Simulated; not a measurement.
# Phonon-limited resistivity of MnS (Fm-3m)

Wanted: the electron–phonon coupling λ, α²F(ω) and the phonon-limited resistivity of MnS (Fm-3m), on meshes from cheap to dear.

Calculated with an electronic-structure code; DFT PBE, scalar-relativistic, plane waves, PAW; PAW set soft_1.

## 1. The structure

The structure is cubic, space group Fm-3m (No. 225). The conventional cell has a = 5.209 Å, b = 5.209 Å, c = 5.209 Å, α = 90.00°, β = 90.00°, γ = 90.00°. Mn has 6 S at 2.60 Å nearest. Nearest to S lie 6 Mn at 2.60 Å. Farther neighbours and most contacts between anions are not listed.

Coordinates:

```cif
data_structure
_symmetry_space_group_name_H-M 'Fm-3m'
_symmetry_Int_Tables_number 225
_cell_length_a 5.2090
_cell_length_b 5.2090
_cell_length_c 5.2090
_cell_angle_alpha 90.000
_cell_angle_beta 90.000
_cell_angle_gamma 90.000
_cell_volume 141.34
loop_
_atom_site_label
_atom_site_type_symbol
_atom_site_symmetry_multiplicity
_atom_site_Wyckoff_symbol
_atom_site_fract_x
_atom_site_fract_y
_atom_site_fract_z
_atom_site_occupancy
Mn1 Mn 4 a 0.00000 0.00000 0.00000 1
S1 S 4 b 0.50000 0.00000 0.00000 1
```

## 2. Relaxing cell and atoms

Lattice constant and positions set the bands and the force constants, so the cell is relaxed first.

input.yaml

```yaml
crystal:
  lattice:
    - [0.0, 2.6045, 2.6045]
    - [2.6045, 0.0, 2.6045]
    - [2.6045, 2.6045, 0.0]
  atoms:
    - { symbol: Mn, position: [0.0, 0.0, 0.0], spin: 4.6 }
    - { symbol: S, position: [0.5, 0.5, 0.5], spin: 0.15 }
kpoints:
  mp_grid: { grid: [10, 10, 10] }
hamiltonian:
  xc: pbe
  pseudopotentials: { kind: paw, paw: { folder: soft_1 } }
scf:
  occupations: { method: gaussian, width: 0.1 }
output:
  forces: true
  stress: true
  eigenvalues: true
  populations: true
magnetization:
  spin_polarized: true
relax:
  adjacent_minimum: "off"
  f_tol: 0.005
  max_steps: 80
  cell: { stress_tol: 0.05 }
```

Run with:

```sh
$ dft run input.yaml --threads 8 --pin off --max-ram 20480MiB --backend cpu --events-out ev --progress --plain --runs-dir out
```

Numbers of over 12 decimals in the logs are rounded to 6 here.

Log:

```text
Engine: dft, aarch64-unknown-linux-gnu
Pseudopotentials: kind: paw
Pseudopotential: Mn, paw, valence charge 15, recommended cutoff 420 eV (normal), soft_1/Mn.paw
Pseudopotential: S, paw, valence charge 6, recommended cutoff 420 eV (normal), soft_1/S.paw
Functional definition: PBE
  parameter kappa = 0.804
  parameter beta = 0.066725
  exchange = pbe_x(kappa = kappa, mu = beta*pi^2/3)
  correlation = pbe_c(beta = beta)
Crystal: 2 atoms, lattice volume = 35.335 Å³
Basis set: ecut = 420 eV, 701 PW (Γ), exchange–correlation on 50×50×50 points (8 copies of the dense FFT grid, shifted against one another)
Bands: 17, of which v1, the nominal top of the filled ones, is band 11 counted from 1 (10 counted from 0)
Symmetry: 48 space group operations
Space group: Fm-3m (ITA 225), of the structure as read, at distance tolerance 3.3e-5 Å
Magnetic group: BNS 225.116 (UNI 1618), of the structure as read, at distance tolerance 3.3e-5 Å
k-points: 47 of 1000
Non-local potential: Mn, projectors of the file, l = 0: 3, l = 1: 2, l = 2: 3, l = 3: 1
Non-local potential: S, projectors of the file, l = 0: 2, l = 1: 2, l = 2: 1
PAW form: soft (Blöchl's): semilocal exchange-correlation on the pseudo side does not see the compensation charge
PAW one-centre angular grid: Mn, 590 points (default); XC on 64 Gauss nodes
PAW one-centre angular grid: S, 110 points (default); XC on 64 Gauss nodes
Initial density: superposition of atomic densities (chi_scale 0.1, normalization cell, long waves kept (reshape's long-wave potential 0.00 eV rms))
Starting moments: Σ|m| = 4.75 μB on 2 of 2 sites
Initial wavefunctions: pseudopotential atomic-orbital guess
Functional: x = pbe(κ = 0.804, μ = 0.219515), c = pbe(β = 0.066725)
SCF iter   1: F=—  HF=-4801.246403 eV  |F-HF|=—  |Δ(HF+E_count)|=         —  Δρ=5.40e-2 (↑5.40e-2 ↓4.08e-2)  dr2=2.87e0  dr2_m=2.33e-2  M=4.579 μB ∫|m|=4.579 μB  β_m=0.30  ethr=3.10e-3  ⟨swp⟩=6.0  Hψ=8546  notcnv=0
Mixer restart at iter 1: flushing history
preconditioner: auto → Kerker (q_TF=auto, 2.502 Å⁻¹)  [metal: Δε(μ)=0.014 eV  Ē_g=9.430 eV  σ=0.100 eV  W_gap=0.08  n_scr=14 (ndim 8)  ℏωp=22.5 eV  f_vac=0.000  D(μ)=1.27/eV (n_scr^D=14)]
spin=Collinear: Kerker preconditioning applied to the charge; magnetization (m = ρ↑ − ρ↓) channel mixes plain (no charge-response kernel on spin).
SCF iter   2: F=—  HF=-4801.360968 eV  |F-HF|=—  |Δ(HF+E_count)|=   1.15e-1  Δρ=2.32e-2 (↑2.23e-2 ↓2.32e-2)  dr2=7.88e-1  dr2_m=2.16e-3  M=4.591 μB ∫|m|=4.591 μB  β_m=0.42  ethr=3.10e-3  ⟨swp⟩=2.5  Hψ=3475  notcnv=0  defer=151
SCF iter   3: F=—  HF=-4801.647607 eV  |F-HF|=—  |Δ(HF+E_count)|=   2.87e-1  Δρ=7.91e-3 (↑5.65e-3 ↓7.91e-3)  dr2=7.18e-2  dr2_m=1.63e-3  M=4.621 μB ∫|m|=4.622 μB  β_m=0.58  ethr=3.10e-3  ⟨swp⟩=2.1  Hψ=2468  notcnv=0  defer=150
SCF iter   4: F=—  HF=-4801.791847 eV  |F-HF|=—  |Δ(HF+E_count)|=         —  Δρ=5.52e-3 (↑4.05e-3 ↓5.52e-3)  dr2=2.74e-2  dr2_m=2.45e-3  M=4.702 μB ∫|m|=4.702 μB  β_m=0.58  ethr=3.42e-4  ⟨swp⟩=2.3  Hψ=2680  notcnv=0  defer=148
Mixer restart at iter 4: flushing history
SCF iter   5: F=—  HF=-4801.816081 eV  |F-HF|=—  |Δ(HF+E_count)|=   2.42e-2  Δρ=4.17e-3 (↑3.10e-3 ↓4.17e-3)  dr2=1.54e-2  dr2_m=2.12e-3  M=4.722 μB ∫|m|=4.722 μB  β_m=0.55  ethr=1.31e-4  ⟨swp⟩=2.4  Hψ=2472  notcnv=0  defer=147
SCF iter   6: F=—  HF=-4801.823856 eV  |F-HF|=—  |Δ(HF+E_count)|=   7.78e-3  Δρ=1.32e-3 (↑1.18e-3 ↓1.32e-3)  dr2=2.90e-3  dr2_m=7.86e-6  M=4.736 μB ∫|m|=4.736 μB  β_m=0.66  ethr=7.33e-5  ⟨swp⟩=2.0  Hψ=2152  notcnv=0  defer=147
SCF iter   7: F=—  HF=-4801.821925 eV  |F-HF|=—  |Δ(HF+E_count)|=   1.93e-3  Δρ=9.46e-4 (↑7.77e-4 ↓9.46e-4)  dr2=4.20e-4  dr2_m=2.41e-5  M=4.741 μB ∫|m|=4.741 μB  β_m=0.76  ethr=1.38e-5  ⟨swp⟩=2.2  Hψ=2522  notcnv=0  defer=147
SCF iter   8: F=—  HF=-4801.823385 eV  |F-HF|=—  |Δ(HF+E_count)|=   1.46e-3  Δρ=3.88e-4 (↑2.11e-4 ↓3.88e-4)  dr2=7.40e-5  dr2_m=7.26e-6  M=4.736 μB ∫|m|=4.736 μB  β_m=0.88  ethr=2.00e-6  ⟨swp⟩=2.1  Hψ=2389  notcnv=0  defer=147
SCF iter   9: F=—  HF=-4801.823576 eV  |F-HF|=—  |Δ(HF+E_count)|=   1.91e-4  Δρ=1.53e-4 (↑9.56e-5 ↓1.53e-4)  dr2=1.02e-5  dr2_m=3.27e-6  M=4.734 μB ∫|m|=4.734 μB  β_m=0.94  ethr=3.52e-7  ⟨swp⟩=2.1  Hψ=2098  notcnv=0  defer=147
SCF iter  10: F=—  HF=-4801.823590 eV  |F-HF|=—  |Δ(HF+E_count)|=   1.43e-5  Δρ=4.04e-5 (↑1.95e-5 ↓4.04e-5)  dr2=1.06e-6  dr2_m=1.34e-7  M=4.734 μB ∫|m|=4.734 μB  β_m=0.86  ethr=4.86e-8  ⟨swp⟩=2.1  Hψ=2235  notcnv=0  defer=146
SCF iter  11: F=—  HF=-4801.823591 eV  |F-HF|=—  |Δ(HF+E_count)|=   1.62e-7  Δρ=8.31e-6 (↑8.31e-6 ↓7.69e-6)  dr2=3.46e-8  dr2_m=1.47e-8  M=4.734 μB ∫|m|=4.734 μB  β_m=0.93  ethr=5.05e-9  ⟨swp⟩=2.1  Hψ=2164  notcnv=0  defer=146
SCF iter  12: F=-4801.823591 eV  HF=-4801.823591 eV  |F-HF|=2.77e-10  |Δ(HF+E_count)|=   3.78e-8  Δρ=1.27e-6 (↑8.87e-7 ↓1.27e-6)  dr2=1.33e-9  dr2_m=1.33e-10  M=4.734 μB ∫|m|=4.734 μB  ethr=1.65e-10  ⟨swp⟩=5.2  Hψ=6644  notcnv=0
SCF 1 converged in 12 iterations: F = -4801.823591 eV  dr2 = 1.33e-9
  greatest PAW one-centre occupation: 1.000 electrons in one spin orbital (limit 2), on the Mn atom at site 0 (counted from 0), in its partial waves of l = 1
relax step   1: F+E_penalty+E_count = -4801.82359055 eV  Δ(F+E_penalty+E_count) = +0.000e0 eV  max|allowed force component| = 2.288e-29 eV/Å  Δτ_max = 0.0000 Å  P = -2.624 GPa  Ω = 35.335 Å³  (12 SCF iters, dr2 threshold 1.00e-7 eV, accepted)
Crystal: 2 atoms, lattice volume = 34.311 Å³
Basis set: ecut = 420 eV, 645 PW (Γ), exchange–correlation on 50×50×50 points (8 copies of the dense FFT grid, shifted against one another)
Initial density: handed on by an earlier stage of this run
Starting moments: Σ|m| = 4.75 μB on 2 of 2 sites; this step starts from the density that it was given
Initial wavefunctions: those handed on with the density
iter 1 solved again at ethr=3.95e-6 eV; its pass at ethr=3.10e-3 eV (dr2=8.30e-4 eV) is discarded
SCF iter   1: F=—  HF=-4801.834484 eV  |F-HF|=—  |Δ(HF+E_count)|=         —  Δρ=3.65e-3 (↑3.65e-3 ↓3.54e-3)  dr2=8.62e-4  dr2_m=3.88e-3  M=4.663 μB ∫|m|=4.663 μB  β_m=0.65  ethr=3.95e-6  ⟨swp⟩=1.7  Hψ=9821  notcnv=0
preconditioner: auto → none  [metal: Δε(μ)=0.043 eV  Ē_g=9.720 eV  σ=0.100 eV  W_gap=0.23  n_scr=0 (ndim 8)  ℏωp=22.9 eV  f_vac=0.000  D(μ)=1.01/eV (n_scr^D=8)]
SCF iter   2: F=—  HF=-4801.835632 eV  |F-HF|=—  |Δ(HF+E_count)|=   1.15e-3  Δρ=1.72e-3 (↑1.72e-3 ↓1.41e-3)  dr2=9.66e-5  dr2_m=7.37e-4  M=4.661 μB ∫|m|=4.661 μB  β_m=0.65  ethr=3.95e-6  ⟨swp⟩=2.0  Hψ=2185  notcnv=0
[...]
preconditioner: auto → none  [metal: Δε(μ)=0.038 eV  Ē_g=9.822 eV  σ=0.100 eV  W_gap=0.21  n_scr=0 (ndim 8)  ℏωp=23.1 eV  f_vac=0.000  D(μ)=1.30/eV (n_scr^D=14)]
SCF iter   2: F=—  HF=-4801.838958 eV  |F-HF|=—  |Δ(HF+E_count)|=   6.98e-4  Δρ=1.38e-3 (↑1.38e-3 ↓1.26e-3)  dr2=5.21e-5  dr2_m=5.16e-4  M=4.595 μB ∫|m|=4.595 μB  β_m=0.65  ethr=2.31e-6  ⟨swp⟩=2.0  Hψ=2183  notcnv=0
SCF iter   3: F=—  HF=-4801.839347 eV  |F-HF|=—  |Δ(HF+E_count)|=   3.90e-4  Δρ=3.97e-4 (↑1.07e-4 ↓3.97e-4)  dr2=8.59e-5  dr2_m=9.54e-6  M=4.591 μB ∫|m|=4.591 μB  β_m=0.59  ethr=2.48e-7  ⟨swp⟩=2.1  Hψ=2427  notcnv=0
SCF iter   4: F=—  HF=-4801.839419 eV  |F-HF|=—  |Δ(HF+E_count)|=   7.13e-5  Δρ=2.24e-4 (↑2.24e-4 ↓1.52e-4)  dr2=1.35e-6  dr2_m=1.05e-5  M=4.589 μB ∫|m|=4.589 μB  β_m=0.58  ethr=2.48e-7  ⟨swp⟩=2.0  Hψ=2502  notcnv=0
SCF iter   5: F=—  HF=-4801.839435 eV  |F-HF|=—  |Δ(HF+E_count)|=   1.62e-5  Δρ=6.77e-5 (↑3.48e-5 ↓6.77e-5)  dr2=2.39e-6  dr2_m=3.37e-7  M=4.589 μB ∫|m|=4.589 μB  β_m=0.79  ethr=6.41e-9  ⟨swp⟩=2.0  Hψ=2599  notcnv=0
SCF iter   6: F=—  HF=-4801.839446 eV  |F-HF|=—  |Δ(HF+E_count)|=   1.06e-5  Δρ=1.59e-5 (↑1.59e-5 ↓1.15e-5)  dr2=9.91e-8  dr2_m=4.30e-8  M=4.587 μB ∫|m|=4.587 μB  β_m=0.89  ethr=6.41e-9  ⟨swp⟩=2.3  Hψ=2632  notcnv=0
SCF iter   7: F=-4801.839446 eV  HF=-4801.839446 eV  |F-HF|=5.76e-9  |Δ(HF+E_count)|=   2.65e-7  Δρ=5.26e-6 (↑5.26e-6 ↓2.32e-6)  dr2=1.28e-8  dr2_m=2.66e-9  M=4.587 μB ∫|m|=4.587 μB  ethr=4.72e-10  ⟨swp⟩=3.0  Hψ=5577  notcnv=0
SCF 3 converged in 7 iterations: F = -4801.839446 eV  dr2 = 1.28e-8
relax step   3: F+E_penalty+E_count = -4801.83944588 eV  Δ(F+E_penalty+E_count) = -3.180e-3 eV  max|allowed force component| = 2.150e-29 eV/Å  Δτ_max = 0.0000 Å  P = +0.022 GPa  Ω = 33.531 Å³  energy of the carried Pulay correction = +1.025e-3 eV  (7 SCF iters, dr2 threshold 2.00e-7 eV, accepted)
Initial wavefunctions: pseudopotential atomic-orbital guess (no wavefunctions were taken with the density)
iter 1 solved again at ethr=7.72e-8 eV; its pass at ethr=3.10e-3 eV (dr2=1.62e-5 eV) is discarded
SCF iter   1: F=—  HF=-4801.838347 eV  |F-HF|=—  |Δ(HF+E_count)|=         —  Δρ=6.17e-5 (↑5.07e-5 ↓6.17e-5)  dr2=1.66e-6  dr2_m=5.61e-8  M=4.587 μB ∫|m|=4.587 μB  β_m=0.65  ethr=7.72e-8  ⟨swp⟩=3.9  Hψ=13557  notcnv=0
preconditioner: auto → none  [metal: Δε(μ)=0.038 eV  Ē_g=9.829 eV  σ=0.100 eV  W_gap=0.21  n_scr=0 (ndim 8)  ℏωp=23.1 eV  f_vac=0.000  D(μ)=1.37/eV (n_scr^D=14)]
SCF iter   2: F=—  HF=-4801.838348 eV  |F-HF|=—  |Δ(HF+E_count)|=   4.39e-7  Δρ=2.83e-5 (↑2.83e-5 ↓2.04e-5)  dr2=2.26e-7  dr2_m=3.25e-8  M=4.587 μB ∫|m|=4.587 μB  β_m=0.51  ethr=7.90e-9  ⟨swp⟩=2.1  Hψ=2098  notcnv=0
SCF iter   3: F=—  HF=-4801.838348 eV  |F-HF|=—  |Δ(HF+E_count)|=   7.42e-7  Δρ=1.81e-5 (↑1.81e-5 ↓1.09e-5)  dr2=4.59e-8  dr2_m=3.18e-8  M=4.587 μB ∫|m|=4.587 μB  β_m=0.49  ethr=1.08e-9  ⟨swp⟩=2.0  Hψ=2600  notcnv=0
SCF iter   4: F=—  HF=-4801.838348 eV  |F-HF|=—  |Δ(HF+E_count)|=   1.76e-7  Δρ=9.83e-6 (↑6.84e-6 ↓9.83e-6)  dr2=1.80e-8  dr2_m=1.45e-8  M=4.587 μB ∫|m|=4.587 μB  β_m=0.74  ethr=2.18e-10  ⟨swp⟩=2.5  Hψ=2194  notcnv=0
SCF iter   5: F=—  HF=-4801.838349 eV  |F-HF|=—  |Δ(HF+E_count)|=   2.60e-7  Δρ=9.43e-6 (↑9.43e-6 ↓5.76e-6)  dr2=8.69e-9  dr2_m=1.61e-8  M=4.587 μB ∫|m|=4.587 μB  β_m=0.82  ethr=8.57e-11  ⟨swp⟩=2.1  Hψ=2641  notcnv=0
SCF iter   6: F=—  HF=-4801.838349 eV  |F-HF|=—  |Δ(HF+E_count)|=   4.12e-9  Δρ=3.88e-6 (↑1.93e-6 ↓3.88e-6)  dr2=1.29e-8  dr2_m=3.57e-10  M=4.587 μB ∫|m|=4.587 μB  β_m=0.76  ethr=4.14e-11  ⟨swp⟩=3.0  Hψ=2931  notcnv=0
SCF iter   7: F=—  HF=-4801.838349 eV  |F-HF|=—  |Δ(HF+E_count)|=   2.22e-8  Δρ=2.55e-7 (↑1.79e-7 ↓2.55e-7)  dr2=6.62e-11  dr2_m=6.29e-13  M=4.587 μB ∫|m|=4.587 μB  β_m=0.88  ethr=4.14e-11  ⟨swp⟩=2.0  Hψ=2514  notcnv=0
SCF iter   8: F=—  HF=-4801.838349 eV  |F-HF|=—  |Δ(HF+E_count)|=  6.38e-10  Δρ=8.38e-8 (↑2.23e-8 ↓8.38e-8)  dr2=3.57e-12  dr2_m=3.79e-13  M=4.587 μB ∫|m|=4.587 μB  β_m=0.94  ethr=1.00e-12  ⟨swp⟩=2.6  Hψ=2517  notcnv=0
SCF iter   9: F=-4801.838349 eV  HF=-4801.838349 eV  |F-HF|=1.82e-12  |Δ(HF+E_count)|=  6.37e-12  Δρ=1.95e-8 (↑5.18e-9 ↓1.95e-8)  dr2=1.28e-13  dr2_m=3.91e-14  M=4.587 μB ∫|m|=4.587 μB  ethr=1.00e-12  ⟨swp⟩=4.2  Hψ=6107  notcnv=0
SCF 4 converged in 9 iterations: F = -4801.838349 eV  dr2 = 1.28e-13
relax step   4: F+E_penalty+E_count = -4801.83834875 eV  Δ(F+E_penalty+E_count) = +1.097e-3 eV  max|allowed force component| = 1.420e-29 eV/Å  Δτ_max = 0.0000 Å  P = +0.037 GPa  Ω = 33.531 Å³  stress off target by 3.66e-2 GPa  SCF on the basis re-selected at this cell (its energy is not comparable with the rows above)  (9 SCF iters)
basis re-selected at this cell: Δ(F+E_penalty+E_count) = +1.097e-3 eV, ΔP = +0.015 GPa vs the last step (what re-selecting the basis moved, of the pressure what is left beyond the Pulay correction that the steps carried, after the strain that the cell walked since its last selection, with what the two solves' SCF thresholds leave and, on support functions, any second-order correction that the steps lacked; it is no m [...]
SCF converged after 9 iterations
Magnetization: 4.5868 μB (12.7934 up, 8.2066 down)
Absolute magnetization: 4.5870 μB (∫|ρ↑−ρ↓|, with the PAW one-centre terms)
Spin contamination: 0.0353 ħ² per cell (⟨S²⟩ above its minimum at these occupations)
Per-site moments (μB) at R_I (Å): [(4.089830, 1.055755), (0.142278, 1.055755)]
Free energy (F): -4801.838349 eV
Harris-Foulkes:  -4801.838349 eV  (|F-HF|=1.82e-12)
Internal energy: -4801.831465 eV  (E = F + TS)
E sigma→0 (E₀):  -4801.834907 eV
Entropy (-TS):   -0.006883 eV (-3.442 meV/atom)
Fermi energy:    11.096981 eV
--- Per-component energies (eV) ---
  E_band       = -283.392776
  E_kinetic    = 419.837963
  E_local      = -2636.211142  (includes V_loc(G=0)·N_el)
  E_nonlocal   = 501.772068
  E_hartree    = 1009.090477
  E_xc         = -196.086733
  E_vxc        = -219.606975  (∫ρ·V_xc dr)
  E_paw        = -1941.201003  (= ΣΔE_a)
  E_vpaw       = -367.365731  (= ΣTr[D̂ρ^β])
  E_aug_tail   = 0.000104  (compensation charges beyond the density's cutoff)
  E_ewald      = -1959.033201
  E_smearing   = -0.006883  (= −TS)
  E_closure    = 0.000000  (closes the sum)
  Σ components = -4801.838349   (vs F -4801.838349, Δ=0.00e0)
--- Forces (eV/Å), atoms counted from 1 ---
  atom   1  Mn    -0.00000000     0.00000000     0.00000000
  atom   2  S      0.00000000    -0.00000000    -0.00000000
  max |Σ_I F_I| component: 1.58e-29 eV/Å
--- Stress (GPa, compression-positive) ---
        0.036638      -0.000000      -0.000000
       -0.000000       0.036638      -0.000000
       -0.000000      -0.000000       0.036638
  P = ⅓ Tr σ = 0.0366 GPa (0.366 kbar)
--- Band table (eV; the first three rows and the last of 94) ---
  k-point 0 ↑: bands = [... 7 lower, 7.6820, 7.7869, 7.7869, 9.1153, 9.1153, 9.1153, 13.1637, 19.6771, ... 2 higher]
  k-point 1 ↑: bands = [... 7 lower, 7.4235, 7.7501, 7.7501, 8.7334, 9.5180, 9.5180, 13.8094, 18.8557, ... 2 higher]
  k-point 2 ↑: bands = [... 7 lower, 6.8720, 7.8845, 7.8845, 8.4841, 10.2315, 10.2315, 14.7576, 18.1007, ... 2 higher]
  k-point 46 ↓: bands = [... 7 lower, 6.7546, 11.6207, 12.2097, 12.2788, 12.5783, 12.5906, 16.3271, 18.5679, ... 2 higher]
--- Relaxed structure (3 steps of the walk, 3 accepted, 1 SCFs on fresh bases) ---
  F+E_penalty+E_count = -4801.83834875 eV   max|allowed force component| = 1.420e-29 eV/Å   (the final SCF, on the basis selected at the relaxed cell)
  cell:  # Å, volume = 33.5311 Å³
    - [0, 2.559405, 2.559405]
    - [2.559405, 0, 2.559405]
    - [2.559405, 2.559405, 0]
  atoms:
    - { symbol: Mn, position: [0, 0, 0] }
    - { symbol: S, position: [0.500000, 0.500000, 0.500000] }
--- Löwdin populations: 2 sites ---
  site symbol       q [e]    m [muB]
     0     Mn     14.0293     4.3458
     1      S      6.8076     0.2071
  spilling = 0.007768 (of n_electrons = 21.000000)
```

Run time: 2.7 s. Hardware: 8 threads of Arm Neoverse V2, shared host; peak memory 0.35 GiB.

Relaxation path:

```tsv
step	energy less that of the first step (eV)	largest force component (eV/Å)	pressure (GPa)	volume (Å³)
1	0.0000	0.0000	-2.62	35.33
2	-0.0127	0.0000	-1.17	34.31
3	-0.0159	0.0000	0.02	33.53
4*	-0.0148	0.0000	0.04	33.53
```

Relaxation steps marked * repeat the geometry before them on a plane-wave basis chosen anew for their cell, so energy and pressure can jump there.

Forces are held to the 48 operations that the run works with; a distortion that breaks them can't arise in this run.

```tsv
conventional cell, symmetrised	before	after	change
a (Å)	5.209	5.119	-1.7 %
b (Å)	5.209	5.119	-1.7 %
c (Å)	5.209	5.119	-1.7 %
volume (Å³/atom)	17.67	16.77	-5.1 %
```

The relaxed structure:

```
Mn S
1.0
     0.00000    2.55941    2.55941
     2.55941    0.00000    2.55941
     2.55941    2.55941    0.00000
Mn S
1 1
Direct
  0.00000 0.00000 0.00000
  0.50000 0.50000 0.50000
```

This step gave:

```
magnetization          : 4.587 μB
absolute magnetization : 4.587 μB
site moments           : 4.090, 0.1423 μB
pressure               : 0.03664 GPa
volume per atom        : 16.77 Å³/atom
metallic on mesh       : yes
gap on the k-mesh      : 0 eV
```

The largest force is now zero by symmetry and the largest stress component 0.037 GPa, small enough for phonons.

(Continued in part 2 of 5.)

[Logs are printed without paths, hosts, clocks, repeated set-up lines and the standing remarks that a program may print on its own settings, such as how far it seeks lower states.]

[Hosts, paths, dates, database ids (printed as entryN), source tags and the programs' standing remarks are cut or masked in the printed files.]
